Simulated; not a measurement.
# Simulated STM of Pt(110)-(1x3)-Ge, hollow site, part 2 of 2

What would an STM show on Pt(110)-(1x3)-Ge, hollow site at several biases?

Plane-wave DFT, LDA, built-in PAW (the session's first sound run).

So far, work function, upper face (eV): step 2 (relaxation) 5.30.

### Step 3. Images and spectra (continued)

Band density in the ca plane at fractional y = 0.500, with atoms of Pt and Ge within 0.2 Å of it.

Values in units of 1e-2 Å⁻³, 13 rows by 16 columns, each cell a mean:
```
0.1 0.2 0.2 0.3 0.2 0.1 0.3 0.1 0.1 0.0 0.0 0.0 0.0 0.0 0.0 0.0
0.0 0.1 0.9 5.7 1.9 0.9 4.6 1.4 0.1 0.0 0.0 0.0 0.0 0.0 0.0 0.0
0.0 0.1 1.0 6.3 2.0 1.5 4.3 0.7 0.1 0.0 0.0 0.0 0.0 0.0 0.0 0.0
0.1 0.2 0.2 0.4 0.2 0.2 0.3 0.2 0.2 0.1 0.0 0.0 0.0 0.0 0.0 0.0
0.1 0.2 0.2 0.1 0.1 0.1 0.1 0.2 0.2 0.1 0.0 0.0 0.0 0.0 0.0 0.0
0.1 0.1 0.6 3.2 1.2 0.7 2.1 0.4 0.1 0.0 0.0 0.0 0.0 0.0 0.0 0.0
0.0 0.0 1.2 7.7 2.3 1.5 5.7 1.4 0.0 0.0 0.0 0.0 0.0 0.0 0.0 0.0
0.0 0.1 0.4 1.7 0.6 0.4 1.6 0.5 0.1 0.0 0.0 0.0 0.0 0.0 0.0 0.0
0.1 0.2 0.2 0.1 0.1 0.1 0.0 0.1 0.1 0.0 0.0 0.0 0.0 0.0 0.0 0.0
0.0 0.1 0.2 1.0 0.3 0.3 0.6 0.1 0.1 0.1 0.0 0.0 0.0 0.0 0.0 0.0
0.0 0.0 0.9 5.5 1.7 1.9 4.0 0.5 0.1 0.3 0.1 0.0 0.0 0.0 0.0 0.0
0.0 0.1 0.5 3.2 1.0 1.2 2.1 0.3 0.1 0.2 0.1 0.0 0.0 0.0 0.0 0.0
0.1 0.2 0.2 0.1 0.1 0.1 0.1 0.1 0.1 0.1 0.0 0.0 0.0 0.0 0.0 0.0
```
Columns run along c (16.0 Å, from fractional 0.28 to 0.96 of the cell), rows up along a (11.8 Å). Atoms in or near the plane, at fractional coordinates: Pt at (0.42, 0.17), Pt at (0.42, 0.50), Pt at (0.42, 0.83), Pt at (0.53, 0.17), Pt at (0.54, 0.50), Pt at (0.54, 0.84), Ge at (0.64, 0.17).

Band density in the ca plane at fractional y = 0.500, with atoms of Pt and Ge within 0.2 Å of it.

Values in Å⁻³, 13 rows by 16 columns, each cell a mean:
```
0.00 0.01 0.01 0.01 0.01 0.01 0.02 0.01 0.01 0.00 0.00 0.00 0.00 0.00 0.00 0.00
0.00 0.00 0.03 0.19 0.06 0.05 0.24 0.07 0.00 0.00 0.00 0.00 0.00 0.00 0.00 0.00
0.00 0.00 0.04 0.22 0.07 0.08 0.24 0.05 0.00 0.00 0.00 0.00 0.00 0.00 0.00 0.00
0.00 0.01 0.01 0.02 0.01 0.01 0.02 0.01 0.00 0.00 0.00 0.00 0.00 0.00 0.00 0.00
0.00 0.01 0.01 0.00 0.01 0.00 0.00 0.01 0.01 0.00 0.00 0.00 0.00 0.00 0.00 0.00
0.00 0.00 0.02 0.12 0.03 0.03 0.12 0.02 0.00 0.00 0.00 0.00 0.00 0.00 0.00 0.00
0.00 0.00 0.05 0.25 0.08 0.09 0.30 0.09 0.00 0.00 0.00 0.00 0.00 0.00 0.00 0.00
0.00 0.01 0.01 0.07 0.02 0.02 0.10 0.02 0.00 0.00 0.00 0.00 0.00 0.00 0.00 0.00
0.00 0.01 0.01 0.00 0.01 0.00 0.00 0.01 0.01 0.00 0.00 0.00 0.00 0.00 0.00 0.00
0.00 0.01 0.01 0.05 0.02 0.02 0.04 0.01 0.01 0.01 0.00 0.00 0.00 0.00 0.00 0.00
0.00 0.00 0.05 0.28 0.09 0.09 0.20 0.02 0.00 0.03 0.01 0.00 0.00 0.00 0.00 0.00
0.00 0.00 0.03 0.16 0.05 0.06 0.13 0.01 0.01 0.02 0.00 0.00 0.00 0.00 0.00 0.00
0.00 0.01 0.01 0.01 0.01 0.01 0.00 0.01 0.01 0.00 0.00 0.00 0.00 0.00 0.00 0.00
```
Columns run along c (16.0 Å, from fractional 0.28 to 0.96 of the cell), rows up along a (11.8 Å). Atoms in or near the plane, at fractional coordinates: Pt at (0.42, 0.17), Pt at (0.42, 0.50), Pt at (0.42, 0.83), Pt at (0.53, 0.17), Pt at (0.54, 0.50), Pt at (0.54, 0.84), Ge at (0.64, 0.17).

Band density in the ca plane at fractional y = 0.500, with atoms of Pt and Ge within 0.2 Å of it.

Ten steps, logarithmic in the rise over the least value, from '0' (-0.02 Å⁻³) to '9' (0.64 Å⁻³), each cell a mean:
```
33344443333333333333333333332222222222222222
33334433455433345664333333332222222222222222
33333345788753468998643333322222222222222222
23333357999964589999743333222222222222222222
23333347899863479998643333222222222222222222
33333334687643357875433333322222222222222222
33334433444333334443333333322222222222222222
33344444333333333334443333322222222222222222
33344443333333333334443333322222222222222222
33333333455433345554333333322222222222222222
33333345798753468986543333222222222222222222
23333357999964589999743333222222222222222222
33333347899863479999743333222222222222222222
33333344677643357886533333322222222222222222
33344433444433334544333333332222222222222222
33344444333333333333333333333222222222222222
33344443333333333333343333333322222222222222
33334333455433345543333334433332222222222222
33333346788753478886433345543332222222222222
23333357999974589987543305654332222222222222
23333357999864589987543335654332222222222222
33333345687643467765333345543332222222222222
33334433344333334433333333333322222222222222
33344444333333333333343333333222222222222222
```
Columns run along c (16.0 Å, from fractional 0.28 to 0.96 of the cell), rows up along a (11.8 Å). Atoms in or near the plane, at fractional coordinates: Pt at (0.42, 0.17), Pt at (0.42, 0.50), Pt at (0.42, 0.83), Pt at (0.53, 0.17), Pt at (0.54, 0.50), Pt at (0.54, 0.84), Ge at (0.64, 0.17).

By hand: a state at energy E under a flat barrier decays with κ = 0.512 √(barrier in eV) Å⁻¹. For the window at +0.1 V the mean barrier is 5.29 − (+0.05) = 5.24 eV, so κ = 1.17 Å⁻¹ for states at the zone centre; the fit gives 1.26 Å⁻¹. It is larger, as for states with momentum along the surface, which decay faster.

Over the biases and setpoints the corrugation runs from 0.33 to 1.5 Å.

### Step 4. The same run with other settings

A run with a changed input: it repeats the earlier run that gave the images with kpoints.mp_grid.grid from [6, 22, 1] to [2, 6, 1]; its output block differs too.

Contents of input.yaml:

```yaml
crystal:
  lattice:
    - [11.76, 0.0, 0.0]
    - [0.0, 2.7718585823, 0.0]
    - [0.0, 0.0, 23.5700426489]
  atoms:
    - { symbol: Pt, position: [1.7e-09, 0.0, 0.3606272643] }
    - { symbol: Pt, position: [0.3333333317, 0.0, 0.3606272643] }
    - { symbol: Pt, position: [0.6666666667, 0.0, 0.3606272643] }
    - { symbol: Pt, position: [0.1666666667, 0.5, 0.4194277218] }
    - { symbol: Pt, position: [0.5000000017, 0.5, 0.4194277218] }
    - { symbol: Pt, position: [0.8333333317, 0.5, 0.4194277218] }
    - { symbol: Pt, position: [-0.0030069616, 0.0, 0.4769619948] }
    - { symbol: Pt, position: [0.3363402949, 0.0, 0.4769619948] }
    - { symbol: Pt, position: [0.6666666667, 0.0, 0.474293209] }
    - { symbol: Pt, position: [0.1666666667, 0.5, 0.5325334406] }
    - { symbol: Pt, position: [0.4953947441, 0.5, 0.5411698086] }
    - { symbol: Pt, position: [0.8379385892, 0.5, 0.5411698086] }
    - { symbol: Pt, position: [0.0062226348, 0.0, 0.5945871951] }
    - { symbol: Pt, position: [0.3271106986, 0.0, 0.5945871951] }
    - { symbol: Pt, position: [0.6666666667, 0.0, 0.5846380544] }
    - { symbol: Ge, position: [0.1666666667, 0.5, 0.6397087417] }
kpoints:
  mp_grid: { grid: [2, 6, 1] }
hamiltonian:
  xc: lda
scf:
  occupations: { method: fermi_dirac, width: 0.05 }
  convergence: { dr2_threshold: 1.0e-09 }
  n_extra_bands: 31
efield:
  axis: 3
  dipole_correction: true
  ramp_position: 0.97
  ramp_width: 0.06
output:
  band_densities: [{ e_range: [-0.5, 0] }, { e_range: [0, 0.5] }]
  write_potential: true
  write_density: true
  volumetric_format: npy
```

Launch:

```
dft run input.yaml --threads 4 --pin off --max-ram 12288MiB --backend cpu --events-out ev --progress --plain --runs-dir out
```

It took 49 s on 4 threads of Arm Neoverse V1, shared host; peak memory 2.9 GiB.

```csv
quantity,this run,earlier run,difference
"work function, upper face (eV)",5.310,5.291,0.019
"work function, lower face (eV)",5.520,5.529,-0.0097
dipole along the normal (e·Å),0.03779,0.04292,-0.0051
decay constant at -0.5 V (Å⁻¹),1.308,1.316,-0.0084
"corrugation at -0.5 V, setpoint from 3 Å (Å)",1.372,1.272,0.10
decay constant at +0.5 V (Å⁻¹),1.234,1.228,0.0058
"corrugation at +0.5 V, setpoint from 3 Å (Å)",1.431,1.430,0.0013
```

What moves beyond 0.01 in its unit (for the dipole 0.5 % and 5e-5 e·Å, for corrugations under 0.1 Å a tenth of their size): dipole along the normal (-0.00513 e·Å), corrugation at -0.5 V, setpoint from 3 Å (+0.1 Å) and work function, upper face (+0.0188 eV).

The change shows in the results, which are not taken further.

### Step 5. A changed input

Another changed input: it repeats the earlier run that gave the images with efield.amplitude to -0.2 and efield.dipole_correction from true to false; its output block differs too.

input.yaml, as its differences from that of step 4:

```diff
@@ -23,3 +23,3 @@
 kpoints:
-  mp_grid: { grid: [2, 6, 1] }
+  mp_grid: { grid: [6, 22, 1] }
 hamiltonian:
@@ -32,5 +32,6 @@
   axis: 3
-  dipole_correction: true
+  dipole_correction: false
   ramp_position: 0.97
   ramp_width: 0.06
+  amplitude: -0.2
 output:
```

The job ended after 6.6 min (4 threads; peak memory 6.8 GiB).

```csv
quantity,this run,earlier run,difference
dipole along the normal (e·Å),-0.4249,0.04292,-0.47
decay constant at -0.5 V (Å⁻¹),1.182,1.316,-0.13
"corrugation at -0.5 V, setpoint from 3 Å (Å)",1.292,1.272,0.020
decay constant at +0.5 V (Å⁻¹),1.087,1.228,-0.14
"corrugation at +0.5 V, setpoint from 3 Å (Å)",1.491,1.430,0.061
```

The applied field differs between the two, so the dipoles differ in any case.

With the dipole correction off, the periodic images add a field of their own to the typed one.

Besides the dipole, what moves beyond 0.01 in its unit (for the dipole 0.5 % and 5e-5 e·Å, for corrugations under 0.1 Å a tenth of their size): decay constant at +0.5 V (-0.141 Å⁻¹), decay constant at -0.5 V (-0.134 Å⁻¹), corrugation at +0.5 V, setpoint from 3 Å (+0.0612 Å) and corrugation at -0.5 V, setpoint from 3 Å (+0.0204 Å).

These numbers are not those of the isolated slab.

### Step 6. Summary of results

```json
{
 "work function": "5.29 eV",
 "filled states, sample bias -0.1 V, setpoint the mean density at 3 Å": "corrugation 0.72 Å, highest over Ge",
 "filled states, sample bias -0.1 V, setpoint the mean density at 4.5 Å": "corrugation 0.39 Å, highest over Ge",
 "filled states, sample bias -0.5 V, setpoint the mean density at 3 Å": "corrugation 1.3 Å, highest over Ge",
 "filled states, sample bias -0.5 V, setpoint the mean density at 4.5 Å": "corrugation 0.96 Å, highest over Ge",
 "filled states, sample bias -1 V, setpoint the mean density at 3 Å": "corrugation 1.5 Å, highest over Ge",
 "filled states, sample bias -1 V, setpoint the mean density at 4.5 Å": "corrugation 1.2 Å, highest over Ge",
 "empty states, sample bias +0.1 V, setpoint the mean density at 3 Å": "corrugation 0.65 Å, highest over Ge",
 "empty states, sample bias +0.1 V, setpoint the mean density at 4.5 Å": "corrugation 0.33 Å, highest over Ge",
 "empty states, sample bias +0.5 V, setpoint the mean density at 3 Å": "corrugation 1.4 Å, highest over Ge",
 "empty states, sample bias +0.5 V, setpoint the mean density at 4.5 Å": "corrugation 1.2 Å, highest over Ge",
 "empty states, sample bias +1 V, setpoint the mean density at 3 Å": "corrugation 1.5 Å, highest over Ge",
 "empty states, sample bias +1 V, setpoint the mean density at 4.5 Å": "corrugation 1.3 Å, highest over Ge"
}
```

What this shows: The bright spots lie over Ge in the filled states and over Ge in the empty states, with corrugations from 0.33 to 1.5 Å. Between 3 and 5 Å the density falls as exp(−2κz) with κ from 1.22 to 1.34 Å⁻¹, so the current drops by a factor of 11 to 15 per ångström. Windows of 0.1 eV or less hold few states of the mesh, so their images are sensitive to sampling. The Tersoff-Hamann model takes an s-wave tip and leaves out forces between tip and sample. The in-plane cell was held at the value typed in, not relaxed. Spin-orbit coupling is left out, which matters for the bands of elements this heavy.

[Logs are printed without paths, hosts, clocks, repeated set-up lines and the standing remarks that a program may print on its own settings, such as how far it seeks lower states.]

[Hosts, paths, dates, database ids (printed as entryN), source tags and the programs' standing remarks are cut or masked in the printed files.]
